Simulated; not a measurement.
## Tc of SrNiPd in the AlB2 type from its phonons

Wanted: λ, ω_log and Tc of SrNiPd in the AlB2 type. The cell shown first is a relaxed one, from steps not shown here.

Main program and level: unnamed code; DFT PBE, scalar-relativistic, plane waves, PAW; PAW set soft_1.

The structure was built from a prototype and need not be the compound's stable phase.

**1. The cell after earlier relaxation steps**

Symmetry: P-6m2, No. 187, hexagonal system. The conventional cell has a = 4.218 Å, b = 4.218 Å, c = 4.344 Å, α = 90.00°, β = 90.00°, γ = 120.00°. Sr has 6 Pd at 3.26 Å and 6 Ni at 3.26 Å nearest. Pd has 3 Ni at 2.44 Å and 6 Sr at 3.26 Å nearest. Nearest to Ni lie 3 Pd at 2.44 Å and 6 Sr at 3.26 Å. Farther neighbours are not listed.

**2. Coupling and resistivity: q 3×3×2, k 6×6×6, scattering 12×12×8**

The run that gives the couplings also evaluates McMillan's and Allen and Dynes's formulas and, where asked, the Eliashberg equations, over a range of μ*.

input.yaml

```yaml
crystal:
  lattice:
    - [4.2176572855, 0.0, 0.0]
    - [-2.1088286427, 3.6525983537, 0.0]
    - [0.0, 0.0, 4.3441561947]
  atoms:
    - { symbol: Sr, position: [0.0, 0.0, 0.0] }
    - { symbol: Pd, position: [0.3333333333, 0.6666666667, 0.5] }
    - { symbol: Ni, position: [0.6666666667, 0.3333333333, 0.5] }
kpoints:
  mp_grid: { grid: [6, 6, 6] }
hamiltonian:
  xc: pbe
  pseudopotentials: { kind: paw, paw: { folder: soft_1 } }
scf:
  occupations: { method: methfessel_paxton, width: 0.2 }
output:
  eigenvalues: true
phonons:
  method: dfpt
  qmesh: [3, 3, 2]
  temperatures: { t_max: 1000, t_step: 50 }
  qpath:
    path:
      - [[0.0, 0.0, 0.0], [0.5, 0.0, 0.0], [0.33333333, 0.33333333, 0.0], [0.0, 0.0, 0.0], [0.0, 0.0, 0.5], [0.5, 0.0, 0.5], [0.33333333, 0.33333333, 0.5], [0.0, 0.0, 0.5]]
      - [[0.5, 0.0, 0.5], [0.5, 0.0, 0.0]]
      - [[0.33333333, 0.33333333, 0.5], [0.33333333, 0.33333333, 0.0]]
    npoints: 10
  electrical_resistivity:
    mesh: [12, 12, 8]
    temperatures: [20.0, 50.0, 77.0, 100.0, 150.0, 200.0, 300.0, 400.0, 600.0, 800.0]
  superconductivity: { mesh: [12, 12, 8] }
```

On the command line:

```console
> dft run input.yaml --threads 4 --pin off --max-ram 12288MiB --backend cpu --events-out ev --progress --plain --runs-dir out
```

Numbers of over 12 decimals in the logs are rounded to 6 here.

Output:

```text
Warning: phonons: the dynamical matrix that this run interpolates holds no multipole term above the dipole-dipole one, and a site of this crystal is no centre of inversion, so its interpolated transverse optical and acoustic branches and sound speeds can stay off near Gamma, and the density of states and the thermodynamics with them. What a run solves at a wave vector of phonons.qpoints, Gamma apart, where the deck admits one, is free of this, and under fd what a larger phonons.supercell samples
Engine: dft, aarch64-unknown-linux-gnu
Pseudopotentials: kind: paw
Pseudopotential: Sr, paw, valence charge 10, recommended cutoff 420 eV (normal), soft_1/Sr.paw
Pseudopotential: Pd, paw, valence charge 18, recommended cutoff 420 eV (normal), soft_1/Pd.paw
Pseudopotential: Ni, paw, valence charge 18, recommended cutoff 420 eV (normal), soft_1/Ni.paw
Functional definition: PBE
  parameter kappa = 0.804
  parameter beta = 0.066725
  exchange = pbe_x(kappa = kappa, mu = beta*pi^2/3)
  correlation = pbe_c(beta = beta)
Crystal: 3 atoms, lattice volume = 66.923 Å³
Basis set: ecut = 420 eV, 1269 PW (Γ), exchange–correlation on 60×60×60 points (8 copies of the dense FFT grid, shifted against one another)
Bands: 28, of which v1, the nominal top of the filled ones, is band 23 counted from 1 (22 counted from 0)
Symmetry: 12 space group operations
k-points: 28 of 216 (time reversal used)
Non-local potential: Sr, projectors of the file, l = 0: 3, l = 1: 2, l = 2: 2
Non-local potential: Pd, projectors of the file, l = 0: 2, l = 1: 2, l = 2: 2, l = 3: 1
Non-local potential: Ni, projectors of the file, l = 0: 3, l = 1: 2, l = 2: 3, l = 3: 1
PAW form: soft (Blöchl's): semilocal exchange-correlation on the pseudo side does not see the compensation charge
PAW one-centre angular grid: Sr, 110 points (default); XC on 64 Gauss nodes
PAW one-centre angular grid: Pd, 590 points (default); XC on 64 Gauss nodes
PAW one-centre angular grid: Ni, 590 points (default); XC on 64 Gauss nodes
Initial density: superposition of atomic densities (chi_scale 0.1, normalization cell, long waves kept (reshape's long-wave potential 0.00 eV rms))
Initial wavefunctions: pseudopotential atomic-orbital guess
Functional: x = pbe(κ = 0.804, μ = 0.219515), c = pbe(β = 0.066725)
SCF iter   1: F=—  HF=-16375.531888 eV  |F-HF|=—  |Δ(HF+E_count)|=         —  Δρ=4.17e-1  dr2=1.96e2  ethr=3.10e-3  ⟨swp⟩=6.9  Hψ=3970  notcnv=0
preconditioner: auto → Kerker (q_TF=auto, 2.563 Å⁻¹)  [metal: Δε(μ)=0.027 eV  Ē_g=8.844 eV  σ=0.200 eV  W_gap=0.11  n_scr=20 (ndim 8)  ℏωp=24.0 eV  f_vac=0.000  D(μ)=2.61/eV (n_scr^D=20)]
SCF iter   2: F=—  HF=-16360.572868 eV  |F-HF|=—  |Δ(HF+E_count)|=    1.50e1  S|Δr|=    0.00e0  Δρ=1.47e-1  dr2=2.05e1  ethr=3.10e-3  ⟨swp⟩=3.8  Hψ=2065  notcnv=0
SCF iter   3: F=—  HF=-16357.997806 eV  |F-HF|=—  |Δ(HF+E_count)|=    2.58e0  S|Δr|=    0.00e0  Δρ=5.18e-2  dr2=2.49e0  ethr=3.10e-3  ⟨swp⟩=3.0  Hψ=1865  notcnv=0  defer=4
SCF iter   4: F=—  HF=-16357.723639 eV  |F-HF|=—  |Δ(HF+E_count)|=   2.74e-1  S|Δr|=    0.00e0  Δρ=1.41e-2  dr2=3.30e-1  ethr=3.10e-3  ⟨swp⟩=2.3  Hψ=1139  notcnv=0  defer=8
SCF iter   5: F=—  HF=-16357.653253 eV  |F-HF|=—  |Δ(HF+E_count)|=   7.04e-2  S|Δr|=    0.00e0  Δρ=8.06e-3  dr2=5.89e-2  ethr=7.18e-4  ⟨swp⟩=2.1  Hψ=1087  notcnv=0  defer=8
SCF iter   6: F=—  HF=-16357.646858 eV  |F-HF|=—  |Δ(HF+E_count)|=   6.39e-3  S|Δr|=    0.00e0  Δρ=4.93e-3  dr2=1.01e-2  ethr=1.28e-4  ⟨swp⟩=1.5  Hψ=980  notcnv=0  defer=8
SCF iter   7: F=—  HF=-16357.646795 eV  |F-HF|=—  |Δ(HF+E_count)|=   6.30e-5  S|Δr|=    0.00e0  Δρ=1.81e-3  dr2=3.03e-3  ethr=2.19e-5  ⟨swp⟩=1.9  Hψ=1057  notcnv=0  defer=8
SCF iter   8: F=—  HF=-16357.646194 eV  |F-HF|=—  |Δ(HF+E_count)|=   6.01e-4  S|Δr|=    0.00e0  Δρ=6.17e-4  dr2=4.84e-4  ethr=6.59e-6  ⟨swp⟩=2.5  Hψ=1311  notcnv=0  defer=8
SCF iter   9: F=—  HF=-16357.646124 eV  |F-HF|=—  |Δ(HF+E_count)|=   7.00e-5  S|Δr|=    0.00e0  Δρ=1.60e-4  dr2=2.24e-5  ethr=1.05e-6  ⟨swp⟩=2.1  Hψ=1039  notcnv=0  defer=8
SCF iter  10: F=—  HF=-16357.646073 eV  |F-HF|=—  |Δ(HF+E_count)|=   5.14e-5  S|Δr|=    0.00e0  Δρ=6.81e-5  dr2=5.93e-6  ethr=4.87e-8  ⟨swp⟩=2.5  Hψ=1272  notcnv=0  defer=8
[...]
SCF 1 converged in 16 iterations: F = -16357.646085 eV  dr2 = 4.85e-12
  greatest PAW one-centre occupation: 1.001 electrons in one spin orbital (limit 2), on the Ni atom at site 2 (counted from 0), in its partial waves of l = 1
Initial density: read from a saved state, or passed on in memory by an earlier SCF of this step, an earlier step, the calling program or the single point that the run made first
[...]
eigensolver tolerance schedule: the retry pair's looser diagonalisation over-reported the residual by 9559.69 of it (diagonalisation noise at an unbounded share of the residual, at the tolerance the schedule requests for it); recorded, not acted on — ethr = c·dr2/N_el stays at c = 1.0e-1
preconditioner: auto → Kerker (q_TF=auto, 2.563 Å⁻¹)  [metal: Δε(μ)=0.085 eV  Ē_g=8.132 eV  σ=0.200 eV  W_gap=0.33  n_scr=20 (ndim 8)  ℏωp=24.0 eV  f_vac=0.000  D(μ)=2.06/eV (n_scr^D=20)]
[...]
SCF 2 converged in 11 iterations: F = -16357.646085 eV  dr2 = 2.79e-12
phonons: the bands overlap, so this run is a metal and interpolates without the dipole-dipole term. If the crystal is really an insulator or semiconductor, its LO-TO splitting is missing
NSCF: frozen V_eff on 28 k-points
NSCF: frozen V_eff on 52 k-points
DFPT response loops at q = (0, 0, 0) (fractional): preconditioner auto → Kerker (q_TF=auto, 2.563 Å⁻¹) (partly filled bands, converged f_vac=0.000); β = 1.00, the filter's whole step (`scf.mixing.beta` (0.50) is not read by the response loops under this deck's `scf.mixing.preconditioner`; to damp them name `kerker` or `kerker_dos`, under which they read `scf.mixing.beta`, and type it under 1.00, their step now; both keys bind the ground state too); Broyden in place of MSR1
NSCF: frozen V_eff on 104 k-points
DFPT response loops at q = (0, 0, -0.5) (fractional): mixed as the last ones told, above
NSCF: frozen V_eff on 168 k-points
DFPT response loops at q = (0, 0.333333, 0) (fractional): mixed as the last ones told, above
NSCF: frozen V_eff on 168 k-points
DFPT response loops at q = (0, 0.333333, -0.5) (fractional): mixed as the last ones told, above
NSCF: frozen V_eff on 168 k-points
DFPT response loops at q = (0.333333, 0.333333, 0) (fractional): mixed as the last ones told, above
NSCF: frozen V_eff on 168 k-points
DFPT response loops at q = (0.333333, 0.333333, -0.5) (fractional): mixed as the last ones told, above
[...]
77.00      3.5457e0              no      3.8945e0      3.8945e0      2.8480e0        3.9804e0          3.3704e0
    100.00      5.4091e0              no      6.0015e0      6.0016e0      4.2241e0        6.0510e0          5.1667e0
    150.00      9.4642e0              no      1.0630e1      1.0630e1      7.1331e0        1.0929e1          9.1225e0
    200.00      1.3444e1              no      1.5216e1      1.5217e1      9.8983e0        1.6399e1          1.3030e1
    300.00      2.0648e1              no      2.3677e1      2.3677e1      1.4591e1        2.9420e1          2.0199e1
    400.00      2.5737e1              no      2.9823e1      2.9823e1      1.7565e1        4.5015e1          2.5493e1
    600.00      3.0112e1              no      3.5407e1      3.5407e1      1.9523e1        8.0191e1          3.0614e1
    800.00      3.1758e1              no      3.7532e1      3.7533e1      2.0208e1        1.1217e2          3.2785e1
  mean free path at 20 K (of a tensor a third of its trace): 10827 nm by what each carries, 7356 by the Fermi surface alone
  Hall coefficient in a weak field at 20 K (a third of the trace): -7.854e-10 m³/C (how far it moves between the two finest meshes is not known); by each state's relaxation time: -4.945e-10 m³/C; by a constant relaxation time: 1.907e-9 m³/C
  mean free path at 50 K (of a tensor a third of its trace): 524 nm by what each carries, 408 by the Fermi surface alone
  Hall coefficient in a weak field at 50 K (a third of the trace): 3.883e-10 m³/C (how far it moves between the two finest meshes is not known); by each state's relaxation time: 5.460e-10 m³/C; by a constant relaxation time: 1.935e-9 m³/C
  mean free path at 77 K (of a tensor a third of its trace): 230 nm by what each carries, 176 by the Fermi surface alone
  Hall coefficient in a weak field at 77 K (a third of the trace): -1.184e-10 m³/C (how far it moves between the two finest meshes is not known); by each state's relaxation time: 9.624e-11 m³/C; by a constant relaxation time: 1.958e-9 m³/C
  mean free path at 100 K (of a tensor a third of its trace): 155 nm by what each carries, 116 by the Fermi surface alone
  Hall coefficient in a weak field at 100 K (a third of the trace): -4.109e-10 m³/C (how far it moves between the two finest meshes is not known); by each state's relaxation time: -1.810e-10 m³/C; by a constant relaxation time: 1.977e-9 m³/C
  mean free path at 150 K (of a tensor a third of its trace): 93.7 nm by what each carries, 67.1 by the Fermi surface alone
  Hall coefficient in a weak field at 150 K (a third of the trace): -7.402e-10 m³/C (how far it moves between the two finest meshes is not known); by each state's relaxation time: -5.094e-10 m³/C; by a constant relaxation time: 2.001e-9 m³/C
  mean free path at 200 K (of a tensor a third of its trace): 69.1 nm by what each carries, 47.6 by the Fermi surface alone
  Hall coefficient in a weak field at 200 K (a third of the trace): -9.282e-10 m³/C (how far it moves between the two finest meshes is not known); by each state's relaxation time: -6.914e-10 m³/C; by a constant relaxation time: 1.987e-9 m³/C
  mean free path at 300 K (of a tensor a third of its trace): 50.8 nm by what each carries, 31.4 by the Fermi surface alone
  Hall coefficient in a weak field at 300 K (a third of the trace): -1.525e-9 m³/C (how far it moves between the two finest meshes is not known); by each state's relaxation time: -1.223e-9 m³/C; by a constant relaxation time: 1.791e-9 m³/C
  mean free path at 400 K (of a tensor a third of its trace): 47.5 nm by what each carries, 25.5 by the Fermi surface alone
  Hall coefficient in a weak field at 400 K (a third of the trace): -2.732e-9 m³/C (how far it moves between the two finest meshes is not known); by each state's relaxation time: -2.301e-9 m³/C; by a constant relaxation time: 1.392e-9 m³/C
  mean free path at 600 K (of a tensor a third of its trace): 48.0 nm by what each carries, 22.2 by the Fermi surface alone
  Hall coefficient in a weak field at 600 K (a third of the trace): -4.807e-9 m³/C (how far it moves between the two finest meshes is not known); by each state's relaxation time: -4.289e-9 m³/C; by a constant relaxation time: 2.452e-10 m³/C
  mean free path at 800 K (of a tensor a third of its trace): 44.7 nm by what each carries, 21.3 by the Fermi surface alone
  Hall coefficient in a weak field at 800 K (a third of the trace): -5.583e-9 m³/C (how far it moves between the two finest meshes is not known); by each state's relaxation time: -5.121e-9 m³/C; by a constant relaxation time: -1.010e-9 m³/C
  the resistivity times a path that all electrons share, by the Fermi surface of the deck's mesh alone (a third of the trace): 5.995e-15 Ω·m²
  not converged in the mesh (λ; λ_tr; the resistivity at 20 K by 32.66 %; the resistivity at 50 K by 19.79 %; the resistivity at 77 K by 43.48 %; the resistivity at 100 K by 52.00 %; the resistivity at 150 K by 35.77 %; the resistivity at 200 K by 34.96 %; the resistivity at 300 K by 22.82 %; the resistivity at 400 K by 25.85 %; the resistivity at 600 K by 44.39 %; the resistivity at 800 K by 67.06 %): between neighb [...]
  vibrations of 18 cells: unjudged by the run; compare a larger repeat
  the changes of the potential over all sites missed a rigid shift's by 0.00 % (the site terms' by 0.02 %)
  at the force constants' own smearing the fine mesh and the k-points of their solves give squared frequencies that differ by 5.0 % of the larger at the most, at (0, 0, -0.5)
--- Superconductivity: potentials and phonons of a 3×3×2 supercell ---
           mesh         λ    ħω_log (meV)  μ* declared at (meV)
        12×12×8    0.0608          15.774               20.213
          6×6×4    0.2435          17.685               21.844
  λ by the species' shares of the modes' patterns: Sr 0.0133, Pd 0.0236, Ni 0.0239
  with the Fermi level up to 30.3 meV (the hardest mode) off, states and modes as they are: density of states 0.3275 to 0.5557 /eV of one spin and cell, λ 0.0503 to 0.0748
  transition temperature on the deck's mesh (K), isotropic and anisotropic, restricted to the Fermi surface (FSR) and over the full bandwidth (FBW), and the last with the density of states resolved in a narrower window:
        μ*   McMillan   Allen–Dynes      iso. FSR      iso. FBW    aniso. FSR    aniso. FBW  narrow window
      0.08          -             -    none_found    none_found    none_found    none_found     none_found
      0.10          -             -    none_found    none_found    none_found    none_found     none_found
      0.12          -             -    none_found    none_found    none_found    none_found     none_found
      0.13          -             -    none_found    none_found    none_found    none_found     none_found
      0.14          -             -    none_found    none_found    none_found    none_found     none_found
      0.16          -             -    none_found    none_found    none_found    none_found     none_found
      0.20          -             -    none_found    none_found    none_found    none_found     none_found
  none_found: no transition down to 0.1 K
  isotope coefficients −∂ln Tc/∂ln M under μ* = 0.13, the force constants as they are, of the isotropic transitions restricted to the Fermi surface and over the full bandwidth: Sr - and -, Pd - and -, Ni - and -
  not converged in the mesh (λ, the transition temperature): between neighbouring meshes, the two finest first, λ moves by 300.55 % and the anisotropic transition temperature over the full bandwidth at μ* = 0.13 by (not known); converged means that the two finest part by at most 2.00 % and 5.00 %
  vibrations of 18 cells: unjudged by the run; compare a larger repeat
  the changes of the potential over all sites missed a rigid shift's by 0.00 % (the site terms' by 0.02 %)
  at the force constants' own smearing the fine mesh and the k-points of their solves give squared frequencies that differ by 5.0 % of the larger at the most, at (0, 0, -0.5)
[key lines of the parts left out:]
SCF converged after 16 iterations
Free energy (F): -16357.646085 eV
Fermi energy:    10.814609 eV
```

Elapsed: 8.4 min, on 4 threads of Arm Neoverse V1, shared host; peak memory 4.6 GiB.

Reading the cycles: dr2 is the Hartree energy of the density residual (eV), the measure of convergence; HF is the Harris–Foulkes estimate of the energy, which meets the free energy F at convergence.

This run has no spin polarisation, although Ni can carry a moment.

This step gave:

```yaml
volume_per_atom: 22.31 Å³/atom
metallic_on_mesh: yes
gap_on_the_k_mesh: 0 eV
zero_point_energy: 0.07156 eV/cell
share_of_imaginary_modes_in_the_plain_interpolation_between_solved_wavevectors: 0
highest_frequency_solved_or_plainly_interpolated: 245.3 cm⁻¹
debye_temperature_second_moment: 262 K
resistivity_at_300_k: 20.65 μΩ cm, mean of the axes
coupling_constant_lambda: 0.06079
density_of_states_at_the_fermi_level: 0.4002 states/eV a spin and cell
log_mean_phonon_energy_omega_log: 15.77 meV
transport_coupling_constant_lambda_tr: 0.06142, 0.06142, 0.04531 (xx, yy, zz)
drude_plasma_energy: 1.655, 1.655, 1.819 eV (xx, yy, zz)
resistivity_times_mean_free_path: 55.2, 55.2, 69.44 × 10⁻¹⁶ Ω m² (xx, yy, zz)
second_moment_phonon_energy_omega: 20.21 meV
```

Transition temperatures:

```tsv
μ*
0.08
0.1
0.12
0.13
0.14
0.16
0.2
```

(Part 1 of 2 ends here.)

[Logs are printed without paths, hosts, clocks, repeated set-up lines and the standing remarks that a program may print on its own settings, such as how far it seeks lower states.]

[Hosts, paths, dates, database ids (printed as entryN), source tags and the programs' standing remarks are cut or masked in the printed files.]
